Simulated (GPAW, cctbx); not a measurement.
# AlNi: the scripts behind a bonding study

Short scripts, each with its output. The cell is fixed at the measured lattice constants.

### 1. Build the all-electron density and subtract free atoms

```text
cell
1.0
     2.887000000    0.000000000    0.000000000
     0.000000000    2.887000000    0.000000000
     0.000000000    0.000000000    2.887000000
Ni Al
1 1
Direct
0.000000000 0.000000000 0.000000000
0.500000000 0.500000000 0.500000000
```

```python
import numpy as np
from ase.io import read
from ase.units import Bohr
from gpaw import GPAW, PW, FermiDirac
from gpaw.calculator import GPAW as OldGPAW
from gpaw.mpi import serial_comm, world
from scipy.special import erfc
from scipy.spatial import cKDTree

atoms = read("cell.vasp")
atoms.calc = GPAW(mode=PW(900), xc="PBE", kpts={"size": (17, 17, 17), "gamma": True},
                 occupations=FermiDirac(0.05), maxiter=200, symmetry={"tolerance": 1e-5}, txt="scf.txt")
atoms.get_potential_energy()
rho = atoms.calc.get_all_electron_density(gridrefinement=2)
moments = atoms.get_magnetic_moments() if atoms.calc.get_number_of_spins() == 2 else np.zeros(len(atoms))
total = atoms.get_magnetic_moment() if moments.any() else 0.0
if world.rank == 0:
    free = OldGPAW(mode=PW(900), xc="PBE", txt=None, communicator=serial_comm)
    neutral = atoms.copy()
    neutral.set_initial_magnetic_moments(None)
    free.initialize(neutral)
    free.set_positions(neutral)
    drho = rho - free.get_all_electron_density(gridrefinement=2)
    # GPAW starts from confined atoms: exchange their smooth part for that of the datasets' free atoms
    h = np.stack(np.meshgrid(*[np.fft.fftfreq(n, 1 / n) for n in drho.shape], indexing="ij"), -1)
    gabs = np.linalg.norm(h @ atoms.cell.reciprocal(), axis=-1)
    tails = np.fft.fftn(free.get_pseudo_density(gridrefinement=2))
    g, form, v0 = np.linspace(0, gabs.max(), 1500), {}, 0
    for e in set(atoms.symbols):
        idx = atoms.symbols.search(e)
        d = free.setups[idx[0]].data
        r, w = d.rgd.r_g * Bohr, d.rgd.r_g**2 * d.rgd.dr_g
        j0 = np.sinc(2 * g[:, None] * r)
        smooth = sum(f * p**2 for f, p in zip(d.f_j, d.phit_jg)) + np.sqrt(4 * np.pi) * d.nct_g
        full = sum(f * p**2 for f, p in zip(d.f_j, d.phi_jg)) + np.sqrt(4 * np.pi) * d.nc_g
        phase = sum(np.exp(-2j * np.pi * h @ s) for s in atoms.get_scaled_positions()[idx])
        tails -= np.interp(gabs, g, j0 @ (smooth * w)) * phase * drho.size / atoms.get_volume()
        form[e] = j0 @ (full * w)
        v0 += 2 * np.pi / 3 * 14.3996 * (full * w * r**2).sum() * len(idx)  # V A^3
    tails *= 0.5 * erfc((gabs - 1.8) / 0.25)  # the tails differ at long wavelengths alone
    drho += np.fft.ifftn(tails).real  # crystal minus superposed spherical free atoms
    np.save("drho.npy", drho)
    dv = atoms.get_volume() / drho.size
    print("grid", drho.shape, " electrons %.3f" % (rho.sum() * dv), " moved by bonding %.3f e" % (abs(drho).sum() * dv / 2))
    pts = np.indices(drho.shape).reshape(3, -1).T / drho.shape @ atoms.cell
    shifts = (np.indices((3, 3, 3)).reshape(3, -1).T - 1) @ atoms.cell
    images = (atoms.positions[None] + shifts[:, None]).reshape(-1, 3)
    dist, idx = cKDTree(images).query(pts, k=4)
    out = drho.ravel()[dist[:, 0] > 0.5]
    print("deformation density beyond 0.5 A of the nuclei: max %.3f, min %.3f e/A^3" % (out.max(), out.min()))
    tie = dist < dist[:, :1] + 1e-4
    q = -np.bincount((idx % len(atoms))[tie], (drho.ravel()[:, None] / tie.sum(1, keepdims=True) * tie)[tie], len(atoms)) * dv
    print("atom        x       y       z   Voronoi charge  moment")
    for a, s, c, m in zip(atoms, atoms.get_scaled_positions(), q, moments):
        print("%-2s%-3d %7.4f %7.4f %7.4f %10.3f %10.2f" % (a.symbol, a.index + 1, *s, c, m))
    np.savez("free.npz", g=g, **form)
    print("mean inner potential of superposed free atoms %.3f V" % (v0 / atoms.get_volume()))
    print("total magnetic moment %.3f muB" % total)
```

```console
$ OMP_NUM_THREADS=1 mpirun -n 4 gpaw python run.py > gpaw.log
```

```text
grid (40, 40, 40)  electrons 41.000  moved by bonding 0.252 e
deformation density beyond 0.5 A of the nuclei: max 0.118, min -0.069 e/A^3
atom        x       y       z   Voronoi charge  moment
Ni1    0.0000  0.0000  0.0000     -0.190       0.00
Al2    0.5000  0.5000  0.5000      0.190       0.00
mean inner potential of superposed free atoms 24.164 V
total magnetic moment 0.000 muB
```

Time: 15 s on 4 cores of Arm Neoverse V1 (shared host), peak memory 0.75 GiB.

### 2. Fourier-transform the difference

```python
from cctbx import adptbx, crystal, miller, xray
from cctbx.eltbx import tiny_pse
import numpy as np

cs = crystal.symmetry(unit_cell=(2.887, 2.887, 2.887, 90, 90, 90), space_group_symbol='Hall: -P 4 2 3')  # Pm-3m
atoms = [  # label, site, U (iso, or U11 U22 U33 U12 U13 U23 in A^2), occupancy
    ("Ni1", (0, 0, 0), 0.0000, 1),
    ("Al1", (0.5, 0.5, 0.5), 0.0000, 1),
]
xs = xray.structure(crystal_symmetry=cs)
for label, site, u, occ in atoms:
    u = adptbx.u_cif_as_u_star(cs.unit_cell(), u) if isinstance(u, tuple) else u
    xs.add_scatterer(xray.scatterer(label, site=site, u=u, occupancy=occ))
xs.scattering_type_registry(table="wk1995")
drho = np.load("drho.npy")
T = np.array([[1, 0, 0], [0, 1, 0], [0, 0, 1]])  # conventional axes in terms of the primitive ones
dF = np.fft.ifftn(drho) * 24.06248  # electrons a conventional cell, indexed by primitive hkl
ms = miller.build_set(cs, anomalous_flag=False, d_min=0.9).sort("resolution")
iam = ms.structure_factors_from_scatterers(xs, algorithm="direct").f_calc()
p1 = xs.expand_to_p1()
z = np.array([tiny_pse.table(sc.scattering_type).atomic_number() for sc in p1.scatterers()])
x = np.array(p1.sites_frac())
free = np.load("free.npz")
print("static structure factors of the conventional cell: F in electrons, V (Mott-Bethe) in volts")
print("   h  k  l      d  |F| table  |F| free   |F| DFT   change   |V| free  |V| DFT  change %")
for h, d, table in list(zip(ms.indices(), ms.d_spacings().data(), iam.data()))[:22]:
    df = dF[tuple(np.rint(np.linalg.solve(T, h)).astype(int))]
    phase = np.exp(2j * np.pi * x @ h)
    f = sum(np.interp(1 / d, free["g"], free[sc.scattering_type]) * p for sc, p in zip(p1.scatterers(), phase))
    fz = (z * phase).sum()
    c = 14.3996 * d * d / (np.pi * cs.unit_cell().volume())
    v0, v1 = abs(fz - f) * c, abs(fz - f - df) * c
    print("%4d%3d%3d %7.4f %9.3f %9.3f %9.3f %8.3f %9.3f %8.3f %8s" % (h + (d, abs(table), abs(f), abs(f + df), abs(f + df) - abs(f), v0, v1, "%.1f" % (100 * (v1 / v0 - 1)) if v0 > 0.02 else "-")))
```

```console
$ python run.py
```

```text
static structure factors of the conventional cell: F in electrons, V (Mott-Bethe) in volts
   h  k  l      d  |F| table  |F| free   |F| DFT   change   |V| free  |V| DFT  change %
   0  1  0  2.8870    13.505    13.446    13.652    0.206     2.468    2.141    -13.3
   0  1  1  2.0414    29.102    28.975    28.931   -0.045     9.545    9.581      0.4
   1  1  1  1.6668    10.828    10.733    10.765    0.032     2.258    2.241     -0.8
   0  2  0  1.4435    24.547    24.443    24.452    0.009     6.572    6.568     -0.1
   0  2  1  1.2911     9.035     9.006     8.992   -0.014     1.903    1.908      0.2
   1  2  1  1.1786    21.389    21.334    21.378    0.044     5.204    5.192     -0.2
   0  2  2  1.0207    19.000    18.974    18.998    0.024     4.371    4.366     -0.1
   0  3  0  0.9623     7.028     7.046     7.006   -0.040     1.403    1.410      0.5
   1  2  2  0.9623     7.028     7.046     7.024   -0.022     1.403    1.407      0.3
   0  3  1  0.9129    17.128    17.123    17.114   -0.009     3.791    3.792      0.0
```

Time: 0.27 s on 1 core of Arm Neoverse V1 (shared host), peak memory 0.08 GiB.

[Outputs are excerpts: Python notices, other lines and further rows are left out; steps that failed or that the build refused (PBEsol, TPSS) are not shown.]

[Logs are printed without paths, hosts, clocks, repeated set-up lines and the standing remarks that a program may print on its own settings, such as how far it seeks lower states.]
